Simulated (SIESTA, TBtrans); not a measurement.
**1 layer of Ni in Cu(111), on the host's in-plane sites (relaxed at zero bias, lead layers held): electron transport, first of a series**

Aim: the trend of the conductance over a series that starts from 1 layer of Ni in Cu(111), on the host's in-plane sites (relaxed at zero bias, lead layers held). The current runs along the third cell vector; the first and last atoms are layers of the leads.

Main program and level: SIESTA 5.4.2 and TBtrans 5.4.2; PBE, numerical atomic orbitals (DZP), PseudoDojo norm-conserving files converted to PSML; Green functions with half-infinite leads, in the first sound run; inputs show where later runs differ.

Report form: the programs' logs are mostly left out.

In doubt: a PseudoDojo file used here is known to give poor structures and forces, which bears on pressures, cells, forces and phonons.

## (1) The starting structure

The cell holds 15 atoms: 14 Cu and 1 Ni. Its edges and angles: a = 2.574 Å, b = 2.574 Å, c = 31.322 Å, α = 90.0°, β = 90.0°, γ = 60.0°. Regions: left electrode layer, 3 atoms (3 Cu); scattering region, 9 atoms (8 Cu and 1 Ni); right electrode layer, 3 atoms (3 Cu). The structure's axis is c.

## (2) Relaxation with the leads held

The cell was put together by a script, and a conductance hangs on how the channel binds, so the channel relaxes first, in a cell of fixed length. The input lists the atoms that are held; the electrode layers are among them, since they must match the electrode run.

The input, RELAX.fdf:

```
SystemLabel RELAX
NumberOfAtoms 15
NumberOfSpecies 2
%block ChemicalSpeciesLabel
  1 29 Cu
  2 28 Ni
%endblock ChemicalSpeciesLabel
LatticeConstant 1.0 Ang
%block LatticeVectors
  2.573869 0.000000 0.000000
  1.286934 2.229036 0.000000
  0.000000 0.000000 31.322255
%endblock LatticeVectors
AtomicCoordinatesFormat Ang
%block AtomicCoordinatesAndAtomicSpecies
  0.000000 0.000000 1.050777 1
  1.286934 0.743012 3.152332 1
  2.573869 1.486024 5.253887 1
  0.000000 0.000000 7.355442 1
  1.286934 0.743012 9.456997 1
  2.573869 1.486024 11.558552 1
  0.000000 0.000000 13.559573 2
  1.286934 0.743012 15.560593 1
  2.573869 1.486024 17.662148 1
  0.000000 0.000000 19.763703 1
  1.286934 0.743012 21.865258 1
  2.573869 1.486024 23.966813 1
  0.000000 0.000000 26.068368 1
  1.286934 0.743012 28.169923 1
  2.573869 1.486024 30.271478 1
%endblock AtomicCoordinatesAndAtomicSpecies
%block DM.InitSpin
  7 0.70
%endblock DM.InitSpin
XC.Functional GGA
XC.Authors PBE
PAO.BasisSize DZP
PAO.EnergyShift 0.01 Ry
PAO.SplitNorm 0.15
Mesh.Cutoff 200 Ry
ElectronicTemperature 1200 K
Spin polarized
MaxSCFIterations 70
SCF.MustConverge true
SCF.DM.Tolerance 0.001
SCF.H.Tolerance 0.01 eV
SCF.Mixer.Method Pulay
SCF.Mixer.Weight 0.06
SCF.Mixer.History 8
WriteMullikenPop 1
%block kgrid.MonkhorstPack
  6 0 0 0.0
  0 6 0 0.0
  0 0 2 0.0
%endblock kgrid.MonkhorstPack
Diag.ParallelOverK true
MD.TypeOfRun Broyden
MD.Steps 14
MD.MaxForceTol 0.1 eV/Ang
MD.MaxDispl 0.15 Ang
Geometry.Must.Converge false
WriteForces true
WriteMDXmol true
%block Geometry.Constraints
  atom [1 -- 3]
  atom [13 -- 15]
%endblock Geometry.Constraints
```

Run with:

```console
OMP_NUM_THREADS=1 mpirun -n 8 siesta RELAX.fdf > rlx0.out
```

Run time: 97 s. Hardware: 8 MPI ranks of Arm Neoverse V2, shared host; peak memory 1.5 GiB.

Relaxation path:

```tsv
step	energy less that of the first step (eV)
1	0.0000
2	-0.0023
3	-0.0110
```

The atoms that moved most (Å):

```tsv
atom	dx	dy	dz	length
Cu8	0.000	0.000	0.039	0.039
Cu6	0.000	0.000	-0.038	0.038
Cu9	0.000	0.000	0.013	0.013
Cu5	0.000	0.000	-0.009	0.009
```

Final coordinates:

```xyz
15
Lattice="2.5739 0.0000 0.0000 1.2869 2.2290 0.0000 0.0000 0.0000 31.3223" Properties=species:S:1:pos:R:3 pbc="T T T"
Cu    0.0000    0.0000    1.0508
Cu    1.2869    0.7430    3.1523
Cu    2.5739    1.4860    5.2539
Cu    0.0000    0.0000    7.3559
Cu    1.2873    0.7432    9.4475
Cu    2.5735    1.4858   11.5206
Ni    0.0000    0.0000   13.5604
Cu    1.2873    0.7432   15.6000
Cu    2.5735    1.4858   17.6750
Cu    0.0000    0.0000   19.7685
Cu    1.2873    0.7432   21.8652
Cu    2.5735    1.4858   23.9643
Cu    0.0000    0.0000   26.0684
Cu    1.2869    0.7430   28.1699
Cu    2.5739    1.4860   30.2715
```

This step gave:

| Property | Result |
| --- | --- |
| free energy | -76781.0579 eV |
| Fermi energy | -1.172 eV |
| orbitals | 285 |
| largest force component on a free atom | 0.09770 eV/Å |
| geometry steps | 4 |

Mulliken moment by atom:

```tsv
atom	Mulliken moment (μB)
Cu1	0.0000
Cu2	0.0000
Cu3	0.0000
Cu4	0.0000
Cu5	0.0010
Cu6	0.0000
Ni7	0.0140
Cu8	0.0000
Cu9	0.0000
Cu10	0.0000
Cu11	0.0000
Cu12	0.0000
Cu13	0.0000
Cu14	0.0000
Cu15	0.0000
```

The path lists 3 of the run's 4 geometries; the energy of the last one is missing from the table. From the first geometry to the last the energy changes by -0.0113 eV.

## (3) The electrode

This step: PBE, numerical atomic orbitals (DZP), PseudoDojo norm-conserving files converted to PSML; periodic bulk run (SIESTA 5.4.2).

System of this step: principal layer of the lead. The cell holds 3 atoms: 3 Cu. Cell: a = 2.574 Å, b = 2.574 Å, c = 6.305 Å, α = 90.0°, β = 90.0°, γ = 60.0°. The structure's axis is c.

First the electrode alone: a periodic run of one principal layer, saved for the self-energies. Its Fermi level is the reference for all that follows.

The input, ELEC.fdf:

```
SystemLabel ELEC
NumberOfAtoms 3
NumberOfSpecies 2
%block ChemicalSpeciesLabel
  1 29 Cu
  2 28 Ni
%endblock ChemicalSpeciesLabel
LatticeConstant 1.0 Ang
%block LatticeVectors
  2.573869 0.000000 0.000000
  1.286934 2.229036 0.000000
  0.000000 0.000000 6.304665
%endblock LatticeVectors
AtomicCoordinatesFormat Ang
%block AtomicCoordinatesAndAtomicSpecies
  0.000000 0.000000 1.050777 1
  1.286934 0.743012 3.152332 1
  2.573869 1.486024 5.253887 1
%endblock AtomicCoordinatesAndAtomicSpecies
%block DM.InitSpin
%endblock DM.InitSpin
XC.Functional GGA
XC.Authors PBE
PAO.BasisSize DZP
PAO.EnergyShift 0.01 Ry
PAO.SplitNorm 0.15
Mesh.Cutoff 300 Ry
ElectronicTemperature 300 K
Spin polarized
MaxSCFIterations 200
SCF.MustConverge true
SCF.DM.Tolerance 0.0001
SCF.H.Tolerance 0.001 eV
SCF.Mixer.Method Pulay
SCF.Mixer.Weight 0.05
SCF.Mixer.History 10
WriteMullikenPop 1
%block kgrid.MonkhorstPack
  10 0 0 0.0
  0 10 0 0.0
  0 0 16 0.0
%endblock kgrid.MonkhorstPack
Diag.ParallelOverK true
TS.HS.Save true
TS.DE.Save true
```

Run with:

```console
OMP_NUM_THREADS=1 mpirun -n 8 siesta ELEC.fdf > s0.lead.out
```

It took 10 s on 8 MPI ranks; peak memory 1.4 GiB.

This step gave:

```yaml
free_energy: -15474.9949 eV
fermi_energy: -1.013 eV
orbitals: 57
largest_coupling_past_the_next_principal_layer: 0 eV
```

The Mulliken moment vanishes on all atoms.

SIESTA lists orbital radii in bohr. The longest on the lead's atoms, 6.29 bohr, is 3.33 Å, so two such orbitals overlap up to 6.66 Å; the nearest atoms of layers two apart are 8.54 Å apart. The projectors of the pseudopotentials let the Hamiltonian reach a little farther than the overlap.

The open system couples each principal layer to its neighbours alone. The stored Hamiltonian has no element past the next layer.

## (4) Self-consistent junction, 0 V, case layers 1

This step: PBE, numerical atomic orbitals (DZP), PseudoDojo norm-conserving files converted to PSML; periodic run of the junction (SIESTA 5.4.2).

System of this step: 1 layer of Ni in Cu(111), on the host's in-plane sites as built, then relaxed. The cell holds 15 atoms: 14 Cu and 1 Ni. Cell: a = 2.574 Å, b = 2.574 Å, c = 31.322 Å, α = 90.0°, β = 90.0°, γ = 60.0°. Regions: left electrode layer, 3 atoms (3 Cu); scattering region, 9 atoms (8 Cu and 1 Ni); right electrode layer, 3 atoms (3 Cu). The structure's axis is c.

The junction runs as a periodic cell, and its Hamiltonian is saved for the transmission.

The input, DEV.fdf:

```
SystemLabel DEV
NumberOfAtoms 15
NumberOfSpecies 2
%block ChemicalSpeciesLabel
  1 29 Cu
  2 28 Ni
%endblock ChemicalSpeciesLabel
LatticeConstant 1.0 Ang
%block LatticeVectors
  2.573869 0.000000 0.000000
  1.286934 2.229036 0.000000
  0.000000 0.000000 31.322255
%endblock LatticeVectors
AtomicCoordinatesFormat Ang
%block AtomicCoordinatesAndAtomicSpecies
  0.000000 0.000000 1.050777 1
  1.286934 0.743012 3.152332 1
  2.573869 1.486024 5.253887 1
  0.000007 0.000004 7.355925 1
  1.287294 0.743220 9.447540 1
  2.573489 1.485805 11.520571 1
  -0.000001 -0.000000 13.560407 2
  1.287294 0.743220 15.600049 1
  2.573497 1.485809 17.675043 1
  -0.000004 -0.000002 19.768549 1
  1.287312 0.743230 21.865161 1
  2.573490 1.485806 23.964338 1
  0.000000 0.000000 26.068368 1
  1.286934 0.743012 28.169923 1
  2.573869 1.486024 30.271478 1
%endblock AtomicCoordinatesAndAtomicSpecies
%block DM.InitSpin
  7 0.70
%endblock DM.InitSpin
XC.Functional GGA
XC.Authors PBE
PAO.BasisSize DZP
PAO.EnergyShift 0.01 Ry
PAO.SplitNorm 0.15
Mesh.Cutoff 300 Ry
ElectronicTemperature 300 K
Spin polarized
MaxSCFIterations 200
SCF.MustConverge true
SCF.DM.Tolerance 0.0001
SCF.H.Tolerance 0.001 eV
SCF.Mixer.Method Pulay
SCF.Mixer.Weight 0.05
SCF.Mixer.History 10
WriteMullikenPop 1
%block kgrid.MonkhorstPack
  10 0 0 0.0
  0 10 0 0.0
  0 0 2 0.0
%endblock kgrid.MonkhorstPack
%block TS.Elecs
  Left
  Right
%endblock TS.Elecs
%block TS.Elec.Left
  HS ELEC.TSHS
  DM-init bulk
  chemical-potential Left
  semi-inf-direction -A3
  electrode-position 1
  bulk true
  Eta 0.0001 eV
  Out-of-core true
  tbt.Out-of-core false
%endblock TS.Elec.Left
%block TS.Elec.Right
  HS ELEC.TSHS
  DM-init bulk
  chemical-potential Right
  semi-inf-direction +A3
  electrode-position end -1
  bulk true
  Eta 0.0001 eV
  Out-of-core true
  tbt.Out-of-core false
%endblock TS.Elec.Right
%block TS.ChemPots
  Left
  Right
%endblock TS.ChemPots
%block TS.ChemPot.Left
  mu V/2
  contour.eq
    begin
      C-Left
      T-Left
    end
%endblock TS.ChemPot.Left
%block TS.Contour.C-Left
  part circle
  from -130.0 eV + V/2 to -10 kT + V/2
  points 40
  method g-legendre
%endblock TS.Contour.C-Left
%block TS.Contour.T-Left
  part tail
  from prev to inf
  points 10
  method g-fermi
%endblock TS.Contour.T-Left
%block TS.ChemPot.Right
  mu -V/2
  contour.eq
    begin
      C-Right
      T-Right
    end
%endblock TS.ChemPot.Right
%block TS.Contour.C-Right
  part circle
  from -130.0 eV - V/2 to -10 kT - V/2
  points 40
  method g-legendre
%endblock TS.Contour.C-Right
%block TS.Contour.T-Right
  part tail
  from prev to inf
  points 10
  method g-fermi
%endblock TS.Contour.T-Right
TS.Elecs.Neglect.Principal true
TS.Contours.Eq.Pole 2.5 eV
%block TS.Contours.nEq
  neq
%endblock TS.Contours.nEq
%block TS.Contour.nEq.neq
  part line
  from -|V|/2 - 5 kT to |V|/2 + 5 kT
  delta 0.02 eV
  method mid-rule
%endblock TS.Contour.nEq.neq
Diag.ParallelOverK true
SaveElectrostaticPotential true
DM.UseSaveDM true
SolutionMethod diagon
TS.HS.Save true
```

Run with:

```console
OMP_NUM_THREADS=1 mpirun -n 8 siesta DEV.fdf > s0.scf0.out
```

Run time: 2 min. Hardware: 8 MPI ranks; peak memory 1.6 GiB.

Numbers from this step:

```
free energy  : -76781.1185 eV
Fermi energy : -1.196 eV
orbitals     : 285
```

Mulliken moment by atom:

```tsv
atom	Mulliken moment (μB)
Cu1	0.002
Cu2	0.001
Cu3	-0.003
Cu4	0.002
Cu5	0.005
Cu6	-0.013
Ni7	0.349
Cu8	-0.013
Cu9	0.005
Cu10	0.001
Cu11	-0.002
Cu12	0.000
Cu13	0.003
Cu14	0.000
Cu15	0.000
```

This run is periodic; the leads' self-energies come in only at the next step.

## (5) T(E) at 0 V, 15 atoms, case layers 1

This step: PBE, numerical atomic orbitals (DZP), PseudoDojo norm-conserving files converted to PSML; Hamiltonian of the periodic cell between leads' self-energies (TBtrans 5.4.2).

T(E) comes from the Green function of the saved Hamiltonian with both leads attached, energy by energy.

The input, TBT.fdf:

```
TS.Voltage 0 eV
TBT.HS DEV.TSHS
%block TBT.k
  20 0 0 0.0
  0 20 0 0.0
  0 0 1 0.0
%endblock TBT.k
%block TBT.Contour.line
  from -1.02 eV to 1.02 eV
  delta 0.04 eV
  method mid-rule
%endblock TBT.Contour.line
TBT.T.Bulk true
TBT.DOS.Gf true
TBT.T.Eig 0
TBT.Elecs.Eta 0.0001 eV
%include DEV.fdf
```

Run with:

```console
OMP_NUM_THREADS=1 mpirun -n 8 tbtrans TBT.fdf > s0.tbt0.out
```

Wall time 60 s (8 MPI ranks); peak memory 0.43 GiB.

This step gave:

```yaml
transmission_of_spin_up: 0.6476
transmission_of_spin_down: 0.6312
open_channels_spin_up: 0.8022
open_channels_spin_down: 0.8022
conductance: 0.6378 G₀
conductance_per_area: 8.61e14 S/m²
```

Each spin. Table of transmission by energy, zero at the Fermi level:

```tsv
energy (eV)	up	down
-1.000	0.429	0.432
-0.920	0.425	0.434
-0.880	0.426	0.440
-0.800	0.467	0.491
-0.720	0.454	0.530
-0.640	0.513	0.515
-0.600	0.531	0.493
-0.520	0.597	0.460
-0.440	0.588	0.487
-0.360	0.576	0.507
-0.320	0.573	0.545
-0.240	0.633	0.616
-0.160	0.661	0.594
-0.120	0.661	0.577
-0.040	0.650	0.627
0.000	0.648	0.631
0.040	0.651	0.628
0.120	0.671	0.594
0.160	0.680	0.588
0.240	0.690	0.645
0.320	0.691	0.649
0.360	0.691	0.641
0.440	0.695	0.625
0.520	0.705	0.637
0.600	0.715	0.658
0.640	0.719	0.665
0.720	0.734	0.678
0.800	0.742	0.684
0.880	0.743	0.687
0.920	0.742	0.688
1.000	0.743	0.696
```

At the mean Fermi level; k in fractions of b1, b2. Transmission by k, spin up, the first 40 of 202 rows:

```tsv
k1	k2	weight	t
-0.45	-1.98e-17	0.005	0.9632
-0.4	3.68e-18	0.005	0.9886
-0.35	-1.00e-17	0.005	0.9912
-0.3	-6.07e-18	0.005	0.9763
-0.25	-3.05e-18	0.005	0.945
-0.2	1.84e-18	0.005	0.8948
-0.15	-3.04e-18	0.005	0.8038
-0.1	9.21e-19	0.005	0.3677
-0.05	4.61e-19	0.005	2.85e-10
0	0	0.0025	2.13e-11
0.5	6.10e-18	0.0025	0.9666
-0.45	0.05	0.005	0.9978
-0.4	0.05	0.005	0.9976
-0.35	0.05	0.005	0.9965
-0.3	0.05	0.005	0.9877
-0.25	0.05	0.005	0.9664
-0.2	0.05	0.005	0.9287
-0.15	0.05	0.005	0.8695
-0.1	0.05	0.005	0.7399
-0.05	0.05	0.005	7.53e-8
0	0.05	0.005	2.85e-10
0.05	0.05	0.005	2.84e-10
0.1	0.05	0.005	7.54e-8
0.15	0.05	0.005	0.7402
0.2	0.05	0.005	0.8696
0.25	0.05	0.005	0.9289
0.3	0.05	0.005	0.9665
0.35	0.05	0.005	0.9878
0.4	0.05	0.005	0.9965
0.45	0.05	0.005	0.9974
0.5	0.05	0.005	0.9977
-0.45	0.1	0.005	0.213
-0.4	0.1	0.005	0.8354
-0.35	0.1	0.005	0.7158
-0.3	0.1	0.005	0.9999
-0.25	0.1	0.005	0.9867
-0.2	0.1	0.005	0.9617
-0.15	0.1	0.005	0.9218
-0.1	0.1	0.005	0.8603
-0.05	0.1	0.005	0.7399
```

Mulliken DOS an atom, spin up over height of the atomic layer and energy from the Fermi level.

Ten even steps from '0' (0.1 states/eV) to '9' (7.1 states/eV), each cell a mean:
```
000000000
000000000
000000000
000000000
000000000
000000000
000000000
000000000
000000000
000000000
000000000
000000000
000000000
000000000
000100000
000000000
000100000
000300000
000200000
001510000
002920000
000000000
```
Columns: height of the atomic layer (Å) from 7.36 to 24.0; rows upwards: energy from the Fermi level (eV) from -1 to 1.

At the mean Fermi level; k in fractions of b1, b2. Transmission by k, spin down, the first 40 of 202 rows:

```tsv
k1	k2	weight	t
-0.45	-1.98e-17	0.005	0.9297
-0.4	3.68e-18	0.005	0.9226
-0.35	-1.00e-17	0.005	0.9869
-0.3	-6.07e-18	0.005	0.9644
-0.25	-3.05e-18	0.005	0.9098
-0.2	1.84e-18	0.005	0.8157
-0.15	-3.04e-18	0.005	0.658
-0.1	9.21e-19	0.005	0.221
-0.05	4.61e-19	0.005	1.08e-9
0	0	0.0025	1.90e-11
0.5	6.10e-18	0.0025	0.9115
-0.45	0.05	0.005	0.4864
-0.4	0.05	0.005	0.8344
-0.35	0.05	0.005	0.97
-0.3	0.05	0.005	0.9867
-0.25	0.05	0.005	0.9505
-0.2	0.05	0.005	0.8851
-0.15	0.05	0.005	0.7753
-0.1	0.05	0.005	0.5733
-0.05	0.05	0.005	2.14e-8
0	0.05	0.005	1.08e-9
0.05	0.05	0.005	1.07e-9
0.1	0.05	0.005	2.14e-8
0.15	0.05	0.005	0.5736
0.2	0.05	0.005	0.7755
0.25	0.05	0.005	0.8852
0.3	0.05	0.005	0.9505
0.35	0.05	0.005	0.9867
0.4	0.05	0.005	0.9705
0.45	0.05	0.005	0.8361
0.5	0.05	0.005	0.4846
-0.45	0.1	0.005	0.005887
-0.4	0.1	0.005	0.3274
-0.35	0.1	0.005	0.8985
-0.3	0.1	0.005	0.9147
-0.25	0.1	0.005	0.996
-0.2	0.1	0.005	0.9502
-0.15	0.1	0.005	0.8828
-0.1	0.1	0.005	0.7664
-0.05	0.1	0.005	0.5733
```

Mulliken DOS an atom, spin down over height of the atomic layer and energy from the Fermi level.

Ten even steps from '_' (0.11 states/eV) to '@' (3.98 states/eV), each cell a mean:
```
__________________
__________________
__________________
__________________
__________________
__________________
__________________
__________________
______..__________
______..__________
______..__________
______..__________
______--__________
______..__________
______==__________
______@@__________
______--__________
______--__________
______..__________
______..__________
______..__________
__..__++__..______
```
Columns: height of the atomic layer (Å) from 7.36 to 24.0; rows upwards: energy from the Fermi level (eV) from -1 to 1.

Each spin. Open channels of the lead, up = down against energy, zero at the Fermi level:

energy (eV), open channels of the lead, up = down and a bar from the least value:
```
   -1.000      0.617 
   -0.920      0.652 ####
   -0.880      0.682 #######
   -0.800      0.682 #######
   -0.720      0.712 ###########
   -0.640      0.712 ###########
   -0.600      0.712 ###########
   -0.520      0.697 #########
   -0.440      0.727 #############
   -0.360      0.727 #############
   -0.320      0.757 ################
   -0.240      0.802 #####################
   -0.160      0.802 #####################
   -0.120      0.802 #####################
   -0.040      0.802 #####################
    0.000      0.802 #####################
    0.040      0.802 #####################
    0.120      0.802 #####################
    0.160      0.787 ####################
    0.240      0.787 ####################
    0.320      0.787 ####################
    0.360      0.787 ####################
    0.440      0.817 #######################
    0.520      0.817 #######################
    0.600      0.877 ##############################
    0.640      0.847 ###########################
    0.720      0.847 ###########################
    0.800      0.847 ###########################
    0.880      0.847 ###########################
    0.920      0.847 ###########################
    1.000      0.832 #########################
```

Each spin; device region. The density of states by energy, zero at the Fermi level; read off at these points; values in states/eV:

```tsv
energy (eV)	up	down
-1.000	1.50	10.8
-0.920	2.17	1.90
-0.880	7.24	2.33
-0.840	33.2	2.30
-0.800	3.60	2.10
-0.720	3.04	1.88
-0.640	2.94	2.97
-0.600	3.80	2.50
-0.520	1.89	2.24
-0.440	1.61	2.81
-0.360	2.00	2.89
-0.320	2.09	2.85
-0.240	2.13	2.25
-0.160	1.66	1.95
-0.120	1.57	4.08
-0.040	1.53	1.57
0.000	1.55	1.50
0.040	1.54	1.50
0.120	1.41	1.94
0.160	1.33	1.86
0.240	1.21	1.41
0.320	1.14	1.31
0.360	1.12	1.34
0.440	1.24	1.47
0.520	1.22	1.39
0.600	1.65	1.70
0.640	1.64	1.68
0.720	1.43	1.47
0.800	1.30	1.35
0.880	1.22	1.29
0.920	1.19	1.26
1.000	1.14	1.21
```

The conductance is 0.638 G0. By hand: With G0 = 2e²/h = 77.48 µS, G = 0.638 × 77.48 µS = 49.4 µS, a resistance of 20.2 kΩ a cell. Per area that is a resistance of 0.00116 Ω µm².

## (6) Self-consistent junction, 0 V, case layers 2

This step: PBE, numerical atomic orbitals (DZP), PseudoDojo norm-conserving files converted to PSML; periodic run of the junction (SIESTA 5.4.2).

System of this step: 2 layers of Ni in Cu(111), on the host's in-plane sites as built, then relaxed. The cell holds 15 atoms: 13 Cu and 2 Ni. Its edges and angles: a = 2.574 Å, b = 2.574 Å, c = 31.121 Å, α = 90.0°, β = 90.0°, γ = 60.0°. Regions: left electrode layer, 3 atoms (3 Cu); scattering region, 9 atoms (7 Cu and 2 Ni); right electrode layer, 3 atoms (3 Cu). The structure's axis is c.

Changed here: layers 2.

Changes to DEV.fdf since step 4:

```diff
@@ -11,3 +11,3 @@
   1.286934 2.229036 0.000000
-  0.000000 0.000000 31.322255
+  0.000000 0.000000 31.121186
 %endblock LatticeVectors
@@ -18,14 +18,14 @@
   2.573869 1.486024 5.253887 1
-  0.000007 0.000004 7.355925 1
-  1.287294 0.743220 9.447540 1
-  2.573489 1.485805 11.520571 1
-  -0.000001 -0.000000 13.560407 2
-  1.287294 0.743220 15.600049 1
-  2.573497 1.485809 17.675043 1
-  -0.000004 -0.000002 19.768549 1
-  1.287312 0.743230 21.865161 1
-  2.573490 1.485806 23.964338 1
-  0.000000 0.000000 26.068368 1
-  1.286934 0.743012 28.169923 1
-  2.573869 1.486024 30.271478 1
+  0.000087 0.000048 7.336836 1
+  1.287768 0.743491 9.406850 1
+  2.573389 1.485743 11.481936 1
+  -0.000008 -0.000013 13.528938 2
+  1.286844 0.742962 15.483576 2
+  2.572717 1.485360 17.532295 1
+  -0.000047 -0.000028 19.605616 1
+  1.287614 0.743402 21.682031 1
+  2.573324 1.485714 23.774573 1
+  0.000000 0.000000 25.867299 1
+  1.286934 0.743012 27.968854 1
+  2.573869 1.486024 30.070409 1
 %endblock AtomicCoordinatesAndAtomicSpecies
@@ -33,2 +33,3 @@
   7 0.70
+  8 0.70
 %endblock DM.InitSpin
```

Run with:

```console
OMP_NUM_THREADS=1 mpirun -n 8 siesta DEV.fdf > s1.scf0.out
```

It took 95 s on 8 MPI ranks; peak memory 1.6 GiB.

This step gave:

```yaml
free_energy: -76187.2622 eV
fermi_energy: -1.344 eV
```

Mulliken moment by atom:

```tsv
atom	Mulliken moment (μB)
Cu1	0.000
Cu2	-0.003
Cu3	-0.007
Cu4	0.002
Cu5	0.002
Cu6	-0.029
Ni7	0.540
Ni8	0.540
Cu9	-0.029
Cu10	0.002
Cu11	0.002
Cu12	-0.008
Cu13	-0.003
Cu14	-0.001
Cu15	-0.004
```

[end of part 1 of 2]

[Logs are printed without paths, hosts, clocks, repeated set-up lines and the standing remarks that a program may print on its own settings, such as how far it seeks lower states.]

[Hosts, paths, dates, database ids (printed as entryN), source tags and the programs' standing remarks are cut or masked in the printed files.]
